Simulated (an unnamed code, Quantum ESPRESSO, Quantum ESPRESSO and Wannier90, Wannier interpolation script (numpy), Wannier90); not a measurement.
# 2H MoClBr monolayer: intrinsic Hall effects

How large a transverse current does the Berry curvature of 2H MoClBr monolayer drive, and how does it follow the filling?

Program: Quantum ESPRESSO and Wannier90. Level of theory: PBE with U = 1 eV on Mo, plane waves, spinors with spin–orbit coupling; Wannier interpolation. Results are calculated unless marked as measured.

### Step 1. The structure

The cell holds 3 atoms: 1 Mo, 1 Cl and 1 Br. Its edges and angles: a = 3.376 Å, b = 3.376 Å, c = 16.430 Å, α = 90.0°, β = 90.0°, γ = 120.0°. own sheet built from covalent radii, 13 A of vacuum; start for a relaxation. Vacuum lies along c.

 

### Step 2. Coarse relaxation

The built sheet is only a guess, so atoms and in-plane cell are relaxed first, cheaply: no spin–orbit coupling and a coarse mesh. The height of the cell is held.

Contents of input.yaml:

```yaml
crystal:
  lattice:
    - [3.3761, 0.0, 0.0]
    - [-1.68805, 2.923788, 0.0]
    - [0.0, 0.0, 16.43]
  atoms:
    - { symbol: Mo, position: [0.0, 0.0, 0.50542513], spin: 2.0 }
    - { symbol: Cl, position: [0.33333333, 0.66666667, 0.60155846] }
    - { symbol: Br, position: [0.33333333, 0.66666667, 0.39301641] }
magnetization:
  spin_polarized: true
kpoints:
  mp_grid: { grid: [6, 6, 1] }
scf:
  occupations: { method: fermi_dirac, width: 0.05 }
  max_iter: 100
hamiltonian:
  xc: pbe
  hubbard: { sites: [{ species: Mo, l: d, u_eff: 1.0 }] }
relax:
  adjacent_minimum: "off"
  f_tol: 0.05
  max_steps: 40
  cell: { fix: [c, alpha, beta] }
```

Run with:

```
$ dft run input.yaml --threads 4 --pin off --max-ram 10240MiB --backend cpu --events-out ev --progress --plain --runs-dir out
```

Numbers of over 12 decimals in the logs are rounded to 6 here.

The log of the run:

```text
Mo: projections on atomic orbitals take those of the free atom [Ar 3d10] 4s2 4p6 4d5 5s1, of charge +0.00 (hamiltonian.pseudopotentials.projection_atoms); the dataset's partial waves leave at most 6.0e-6 of an orbital's norm unspanned inside its sphere
[...]
cell:  # Å, volume = 172.5324 Å³
    - [3.482180, 0.0, 0]
    - [-1.741090, 3.015656, 0]
    - [0, 0, 16.43]
  atoms:
    - { symbol: Mo, position: [-3.7007434016308455e-17, -2.467162295326584e-17, 0.508324] }
    - { symbol: Cl, position: [0.333333, 0.666667, 0.597268] }
    - { symbol: Br, position: [0.333333, 0.666667, 0.394408] }
[key lines of the parts left out:]
SCF converged after 9 iterations
Magnetization: 1.9999 μB (15.0000 up, 13.0000 down)
Free energy (F): -8817.898289 eV
Fermi energy:    1.385700 eV
P = ⅓ Tr σ = 0.0212 GPa (0.212 kbar)
```

The job ended after 11 s (4 threads of Arm Neoverse V1, shared host; peak memory 0.48 GiB; 39 s of CPU time).

The steps of the relaxation:

| step | energy less that of the first step (eV) | largest force component (eV/Å) | pressure (GPa) | volume (Å³) |
| --- | --- | --- | --- | --- |
| 1 | 0.0000 | 0.0975 | 0.92 | 162.18 |
| 2 | -0.0407 | 0.2897 | -0.04 | 172.81 |
| 3 | -0.0393 | 0.2833 | -0.58 | 173.23 |
| 4 | -0.0481 | 0.0997 | -0.04 | 172.75 |
| 5 | -0.0490 | 0.0117 | 0.02 | 172.53 |
| 6* | -0.0494 | 0.0116 | 0.02 | 172.53 |

Relaxation steps marked * repeat the geometry before them on a plane-wave basis chosen anew for their cell, so energy and pressure can jump there. Relaxation step 3 was tried and not accepted.

The run keeps the 6 symmetry operations that it works with, so distortions that break them were not tested.

| cell as run | before | after | change |
| --- | --- | --- | --- |
| a (Å) | 3.376 | 3.482 | +3.1 % |
| b (Å) | 3.376 | 3.482 | +3.1 % |

The atoms that moved most (Å, along periodic axes as changes of fractional coordinates times the final cell, across vacuum about the mean position):

| atom | dx | dy | dz | length |
| --- | --- | --- | --- | --- |
| Cl2 | 0.000 | 0.000 | -0.070 | 0.070 |
| Mo1 | 0.000 | 0.000 | 0.048 | 0.048 |
| Br3 | 0.000 | 0.000 | 0.023 | 0.023 |

Final coordinates:

```
Mo Cl Br
1.0
     3.48218    0.00000    0.00000
    -1.74109    3.01566    0.00000
     0.00000    0.00000   16.43000
Mo Cl Br
1 1 1
Cartesian
  0.0000 0.0000 8.3518
  0.0000 2.0104 9.8131
  0.0000 2.0104 6.4801
```

### Step 3. Relaxation

A finer mesh and a tighter force limit carry the relaxation on; a new start also renews the basis for the changed cell.

input.yaml, the sections that differ from step 2:

```yaml
crystal:
  lattice:
    - [3.4821796799, 0.0, 0.0]
    - [-1.74108984, 3.0156560634, 0.0]
    - [0.0, 0.0, 16.43]
  atoms:
    - { symbol: Mo, position: [0.0, 0.0, 0.5083238346], spin: 2.0 }
    - { symbol: Cl, position: [0.3333333333, 0.6666666667, 0.5972680444] }
    - { symbol: Br, position: [0.3333333333, 0.6666666667, 0.394408121] }
kpoints:
  mp_grid: { grid: [8, 8, 1] }
relax:
  adjacent_minimum: "off"
  f_tol: 0.01
  max_steps: 60
  cell: { fix: [c, alpha, beta] }
# magnetization, scf, hamiltonian: as in step 2
```

The log of the run:

```text
[...]
Crystal: 3 atoms, lattice volume = 172.532 Å³
Basis set: ecut = 420 eV, 3361 PW (Γ), exchange–correlation on 48×48×240 points (8 copies of the dense FFT grid, shifted against one another)
Bands: 19, of which v1, the nominal top of the filled ones, is band 14 counted from 1 (13 counted from 0)
Symmetry: 6 space group operations
[...]
--- Relaxed structure (3 steps of the walk, 3 accepted, 1 SCFs on fresh bases) ---
[...]
cell:  # Å, volume = 172.6353 Å³
    - [3.483218, 2.8876227768316183e-11, 0]
    - [-1.741609, 3.016555, 0]
    - [0, 0, 16.43]
  atoms:
    - { symbol: Mo, position: [0, -3.701783247055186e-17, 0.508427] }
    - { symbol: Cl, position: [0.333333, 0.666667, 0.597324] }
    - { symbol: Br, position: [0.333333, 0.666667, 0.394249] }
[key lines of the parts left out:]
SCF converged after 9 iterations
Magnetization: 2.0000 μB (15.0000 up, 13.0000 down)
Free energy (F): -8817.898323 eV
Fermi energy:    1.352370 eV
P = ⅓ Tr σ = -0.0051 GPa (-0.051 kbar)
```

Elapsed: 9.8 s, on 4 threads; peak memory 0.49 GiB; 36 s of CPU time.

Little changed from the start: no atom moved by 0.005 Å and no cell edge by 0.1 %.

The relaxations use PAW potentials, the runs below norm-conserving ones.

### Step 4. SCF on spinors

Anomalous and spin Hall currents need spin–orbit coupling here, so the states are spinors from the start. The run fixes the density and the energy scale for the windows of the Wannier step. With the coupling on, the direction of the moments lowers the symmetry and decides which components may be finite.

Starting order: parallel moments, majority spin along (0.00, 0.00, 1.00).

Contents of scf.in:

```
&control
  calculation = 'scf', prefix = 'w', outdir = './tmp', pseudo_dir = './pseudo'
/
&system
  ibrav = 0, nat = 3, ntyp = 3
  ecutwfc = 68
  occupations = 'smearing', smearing = 'fd', degauss = 0.003675
  nbnd = 39
  noncolin = .true., lspinorb = .true.
  starting_magnetization(1) = 0.214, angle1(1) = 0.0000, angle2(1) = 0.0000
/
&electrons
  conv_thr = 1e-09, mixing_beta = 0.4, mixing_mode = 'plain', electron_maxstep = 100
/
CELL_PARAMETERS angstrom
 3.48321822 0.00000000 0.00000000
 -1.74160911 3.01655547 -0.00000000
 0.00000000 -0.00000000 16.43000000
ATOMIC_SPECIES
 Mo 1.0 Mo.upf
 Cl 1.0 Cl.upf
 Br 1.0 Br.upf
ATOMIC_POSITIONS crystal
 Mo 0.00000000 -0.00000000 0.50842698
 Cl 0.33333333 0.66666667 0.59732383
 Br 0.33333333 0.66666667 0.39424920
K_POINTS automatic
 7 7 1 0 0 0
HUBBARD ortho-atomic
 U Mo-4d 1.0
```

Run with:

```
$ OMP_NUM_THREADS=1 mpirun -n 4 pw.x -nk 4 -in scf.in > scf.out
```

The log of the run:

```text
[excerpt: banner, timings and solver notes left out]
Program PWSCF v.7.5 starts
     bravais-lattice index     =            0
     lattice parameter (alat)  =       6.5823  a.u.
     unit-cell volume          =    1165.0006 (a.u.)^3
     number of atoms/cell      =            3
     number of atomic types    =            3
     number of electrons       =        28.00
     number of Kohn-Sham states=           39
     kinetic-energy cutoff     =      68.0000  Ry
     charge density cutoff     =     272.0000  Ry
     scf convergence threshold =      1.0E-09
     mixing beta               =       0.4000
     number of iterations used =            8  plain     mixing
     Exchange-correlation= PBE
                           (   1   4   3   4   0   0   0)
     Noncollinear calculation with spin-orbit
     Hubbard projectors: ortho-atomic
     Hubbard parameters of DFT+U (Dudarev formulation) in eV:
     U(Mo-4d) =  1.0000
     Internal variables: lda_plus_u =T, lda_plus_u_kind = 0
     Internal variables: orbital_resolved =F, hub_pot_fix =F, apply_U = F
     celldm(1)=   6.582328  celldm(2)=   0.000000  celldm(3)=   0.000000
     celldm(4)=   0.000000  celldm(5)=   0.000000  celldm(6)=   0.000000
     crystal axes: (cart. coord. in units of alat)
               a(1) = (   1.000000   0.000000   0.000000 )
               a(2) = (  -0.500000   0.866025  -0.000000 )
               a(3) = (   0.000000  -0.000000   4.716902 )
     reciprocal axes: (cart. coord. in units 2 pi/alat)
               b(1) = (  1.000000  0.577350  0.000000 )
               b(2) = ( -0.000000  1.154701  0.000000 )
               b(3) = ( -0.000000  0.000000  0.212004 )
     PseudoPot. # 1 for Mo read from file:
     ./pseudo/Mo.upf
     Pseudo is Norm-conserving + core correction, Zval = 14.0
     Generated using ONCVPSP code by D. R. Hamann
     PseudoPot. # 2 for Cl read from file:
     ./pseudo/Cl.upf
     Pseudo is Norm-conserving + core correction, Zval =  7.0
     Generated using ONCVPSP code by D. R. Hamann
     PseudoPot. # 3 for Br read from file:
     ./pseudo/Br.upf
     Pseudo is Norm-conserving + core correction, Zval =  7.0
     Generated using ONCVPSP code by D. R. Hamann
     atomic species   valence    mass     pseudopotential
     Mo               14.00     1.00000     Mo( 1.00)
     Cl                7.00     1.00000     Cl( 1.00)
[... cut ...]
    -1.3807   0.2537   0.5283   0.8770   1.9682   2.1294   2.3108   2.6828
     2.9802   3.1699   5.8052   6.2580   6.2706   6.4313   7.0043
          k =-0.1429 0.5774 0.0000 ( 11014 PWs)   bands (ev):
   -60.7918 -59.6099 -36.4041 -35.9819 -34.1648 -33.5658 -33.4512 -32.7948
   -16.2544 -16.2206 -14.7613 -14.6094  -6.2403  -6.0105  -5.2372  -5.1761
    -5.0041  -4.8930  -4.5569  -4.4581  -3.3594  -3.1181  -2.9086  -2.7918
    -1.1941   0.3553   0.5465   1.1769   2.1759   2.2592   2.4010   3.0176
     3.1114   3.1390   5.3908   5.7909   6.7184   7.1198   7.7654
          k =-0.2857 0.4949 0.0000 ( 11011 PWs)   bands (ev):
   -60.7908 -59.6097 -36.4082 -35.9814 -34.1662 -33.5642 -33.4524 -32.8043
   -16.2371 -16.1974 -14.7326 -14.5764  -5.9953  -5.7566  -5.4296  -5.2631
    -5.1238  -4.8482  -4.4229  -4.2447  -3.7199  -3.6279  -3.2775  -2.9944
    -1.0306   0.2956   0.6912   1.2950   1.9981   2.0614   2.5666   2.9256
     3.1874   3.3118   5.8758   6.2649   6.7870   7.1100   7.8357
     the Fermi energy is     1.3708 ev
!    total energy              =    -204.75472534 Ry
     estimated scf accuracy    <          9.4E-10 Ry
     smearing contrib. (-TS)   =      -0.00035108 Ry
     internal energy E=F+TS    =    -204.75437426 Ry
     The total energy is F=E-TS. E is the sum of the following terms:
     one-electron contribution =    -769.31509442 Ry
     hartree contribution      =     386.82730207 Ry
     xc contribution           =     -39.96382501 Ry
     ewald contribution        =     217.63852158 Ry
     Hubbard energy            =       0.05872152 Ry
     total magnetization       =    -0.00     0.00     1.99 Bohr mag/cell
     absolute magnetization    =     2.06 Bohr mag/cell
     convergence has been achieved in  16 iterations
     XML data file, charge density, pseudopotentials, collected wavefunctions
     Called by init_run:
     Called by electrons:
     Called by c_bands:
     Called by *egterg:
     Called by h_psi:
     General routines
     Parallel routines
     Hubbard U routines
=------------------------------------------------------------------------------=
   JOB DONE.
=------------------------------------------------------------------------------=
Note: The following floating-point exceptions are signalling: IEEE_UNDERFLOW_FLAG
Note: The following floating-point exceptions are signalling: IEEE_UNDERFLOW_FLAG
Note: The following floating-point exceptions are signalling: IEEE_UNDERFLOW_FLAG
Note: The following floating-point exceptions are signalling: IEEE_UNDERFLOW_FLAG
Note: The following floating-point exceptions are signalling: IEEE_UNDERFLOW_FLAG
Note: The following floating-point exceptions are signalling: IEEE_UNDERFLOW_FLAG
Note: The following floating-point exceptions are signalling: IEEE_UNDERFLOW_FLAG
```

Read from the output:

```yaml
fermi_energy: 1.371 eV
magnetization: 0, 0, 1.99 μB
absolute_magnetization: 2.06 μB
```

Spin moment in the sphere by atom:

| atom | x (μB) | y (μB) | z (μB) | size |
| --- | --- | --- | --- | --- |
| Mo1 | 0.00 | 0.00 | 1.44 | 1.44 |
| Cl2 | 0.00 | 0.00 | 0.01 | 0.01 |
| Br3 | 0.00 | 0.00 | 0.11 | 0.11 |

The run ends ferromagnetic, in the typed pattern.

### Step 5. Reference path

A path that lies mostly off the mesh serves as the test of the interpolation.

Contents of bands.in:

```
&control
  calculation = 'bands', prefix = 'w', outdir = './tmp', pseudo_dir = './pseudo', verbosity = 'low'
/
&system
  ibrav = 0, nat = 3, ntyp = 3
  ecutwfc = 68
  occupations = 'smearing', smearing = 'fd', degauss = 0.003675
  nbnd = 39
  noncolin = .true., lspinorb = .true.
  starting_magnetization(1) = 0.214, angle1(1) = 0.0000, angle2(1) = 0.0000
/
&electrons
  conv_thr = 1e-09, mixing_beta = 0.4, mixing_mode = 'plain', electron_maxstep = 100, diago_full_acc = .true.
/
CELL_PARAMETERS angstrom
 3.48321822 0.00000000 0.00000000
 -1.74160911 3.01655547 -0.00000000
 0.00000000 -0.00000000 16.43000000
ATOMIC_SPECIES
 Mo 1.0 Mo.upf
 Cl 1.0 Cl.upf
 Br 1.0 Br.upf
ATOMIC_POSITIONS crystal
 Mo 0.00000000 -0.00000000 0.50842698
 Cl 0.33333333 0.66666667 0.59732383
 Br 0.33333333 0.66666667 0.39424920
K_POINTS crystal_b
4
 0.00000000 0.00000000 0.00000000 10
 0.50000000 0.00000000 0.00000000 10
 0.33333333 0.33333333 -0.00000000 10
 0.00000000 0.00000000 0.00000000 10
HUBBARD ortho-atomic
 U Mo-4d 1.0
```

Run with:

```
$ OMP_NUM_THREADS=1 mpirun -n 4 pw.x -nk 4 -in bands.in > bands.out
```

The log of the run:

```text
[excerpt: banner, timings and solver notes left out]
[banner, memory and clock lines left out]
     bravais-lattice index     =            0
     lattice parameter (alat)  =       6.5823  a.u.
     unit-cell volume          =    1165.0006 (a.u.)^3
     number of atoms/cell      =            3
     number of atomic types    =            3
     number of electrons       =        28.00
     number of Kohn-Sham states=           39
     kinetic-energy cutoff     =      68.0000  Ry
     charge density cutoff     =     272.0000  Ry
     Exchange-correlation= PBE
[...]
     Hubbard U routines
Note: The following floating-point exceptions are signalling: IEEE_UNDERFLOW_FLAG
Note: The following floating-point exceptions are signalling: IEEE_UNDERFLOW_FLAG
Note: The following floating-point exceptions are signalling: IEEE_UNDERFLOW_FLAG
Note: The following floating-point exceptions are signalling: IEEE_UNDERFLOW_FLAG
Note: The following floating-point exceptions are signalling: IEEE_UNDERFLOW_FLAG
Note: The following floating-point exceptions are signalling: IEEE_UNDERFLOW_FLAG
Note: The following floating-point exceptions are signalling: IEEE_UNDERFLOW_FLAG
```

### Step 6. States on the Wannier mesh

This interface needs every point of a uniform mesh, without symmetry, and many empty states for the outer window.

Contents of nscf.in:

```
&control
  calculation = 'nscf', prefix = 'w', outdir = './tmp', pseudo_dir = './pseudo', verbosity = 'low'
/
&system
  ibrav = 0, nat = 3, ntyp = 3
  ecutwfc = 68
  occupations = 'smearing', smearing = 'fd', degauss = 0.003675
  nbnd = 102
  noncolin = .true., lspinorb = .true.
  starting_magnetization(1) = 0.214, angle1(1) = 0.0000, angle2(1) = 0.0000
  nosym = .true., noinv = .true.
/
&electrons
  conv_thr = 1e-09, mixing_beta = 0.4, mixing_mode = 'plain', electron_maxstep = 100, diago_full_acc = .true.
/
CELL_PARAMETERS angstrom
 3.48321822 0.00000000 0.00000000
 -1.74160911 3.01655547 -0.00000000
 0.00000000 -0.00000000 16.43000000
ATOMIC_SPECIES
 Mo 1.0 Mo.upf
 Cl 1.0 Cl.upf
 Br 1.0 Br.upf
ATOMIC_POSITIONS crystal
 Mo 0.00000000 -0.00000000 0.50842698
 Cl 0.33333333 0.66666667 0.59732383
 Br 0.33333333 0.66666667 0.39424920
K_POINTS crystal
25
 0.0000000000 0.0000000000 0.0000000000 0.04000000
 0.0000000000 0.2000000000 0.0000000000 0.04000000
 0.0000000000 0.4000000000 0.0000000000 0.04000000
 ... (the rest of the uniform mesh)
HUBBARD ortho-atomic
 U Mo-4d 1.0
```

Run with:

```
$ OMP_NUM_THREADS=1 mpirun -n 4 pw.x -nk 4 -in nscf.in > nscf.out
```

The log of the run:

```text
[excerpt: banner, timings and solver notes left out]
[banner, memory and clock lines left out]
     bravais-lattice index     =            0
     lattice parameter (alat)  =       6.5823  a.u.
     unit-cell volume          =    1165.0006 (a.u.)^3
     number of atoms/cell      =            3
     number of atomic types    =            3
     number of electrons       =        28.00
     number of Kohn-Sham states=          102
     kinetic-energy cutoff     =      68.0000  Ry
     charge density cutoff     =     272.0000  Ry
[...]
Hubbard U routines
Note: The following floating-point exceptions are signalling: IEEE_UNDERFLOW_FLAG
Note: The following floating-point exceptions are signalling: IEEE_UNDERFLOW_FLAG
Note: The following floating-point exceptions are signalling: IEEE_UNDERFLOW_FLAG
Note: The following floating-point exceptions are signalling: IEEE_UNDERFLOW_FLAG
Note: The following floating-point exceptions are signalling: IEEE_UNDERFLOW_FLAG
Note: The following floating-point exceptions are signalling: IEEE_UNDERFLOW_FLAG
Note: The following floating-point exceptions are signalling: IEEE_UNDERFLOW_FLAG
[key lines of the parts left out:]
the Fermi energy is     1.3797 ev
```

### Step 7. The interface to Wannier90

Overlaps between neighbouring points give spreads and the position operator; the spin matrices serve the spin current.

Contents of pw2wan.in:

```
&inputpp
  outdir = './tmp', prefix = 'w', seedname = 'w'
  write_mmn = .true., write_amn = .true., write_spn = .true., spn_formatted = .true.
/
```

Run with:

```
$ OMP_NUM_THREADS=1 mpirun -n 4 pw2wannier90.x -in pw2wan.in > pw2wannier90.out
```

The log of the run:

```text
[excerpt: banner, timings and solver notes left out]
[banner, memory and clock lines left out]
     Reading nscf_save data
     ./tmp/w.save/
     IMPORTANT: XC functional enforced from input :
     Exchange-correlation= PBE
                           (   1   4   3   4   0   0   0)
     Any further DFT definition will be discarded
     Please, verify this is what you really want
     Reading collected, re-writing distributed wavefunctions
      Spin CASE ( non-collinear )
  Wannier mode is: standalone
  -----------------
  *** Reading nnkp
  -----------------
[...]
0.000000    0.000000    2.398215  2  1  1    1.000000
[... cut ...]
  *** Compute  A projections
  Number of local k points =       25
  AMN calculated
  ---------------
  *** Compute  M
  ---------------
  Number of local k points =       25
  MMN calculated
  ------------------
  *** Compute  Spin
  ------------------
  Number of local k points =       25
  SPIN calculated
  *** Orbital terms are not computed
  *** SHC terms are not computed
  ----------------
  *** Write bands
  ----------------
  *** Plot info is not printed
  *** Parity info is not printed
  ------------
  *** Stop pp
  ------------
     Internal routines:
     Internal routines:
```

(Continued in part 2 of 3.)

[Logs and program files are shortened in this print: banners, set-up blocks, solver, clock and traceback lines can be left out without a mark of their own.]

[Logs are printed without paths, hosts, clocks, repeated set-up lines and the standing remarks that a program may print on its own settings, such as how far it seeks lower states.]

[Hosts, paths, dates, database ids (printed as entryN), source tags and the programs' standing remarks are cut or masked in the printed files.]

[Where a cell is said to come from a database of computed structures, the database is the Materials Project.]

[Lattice constants of own cells that a recipe calls measured were typed without a cited source.]
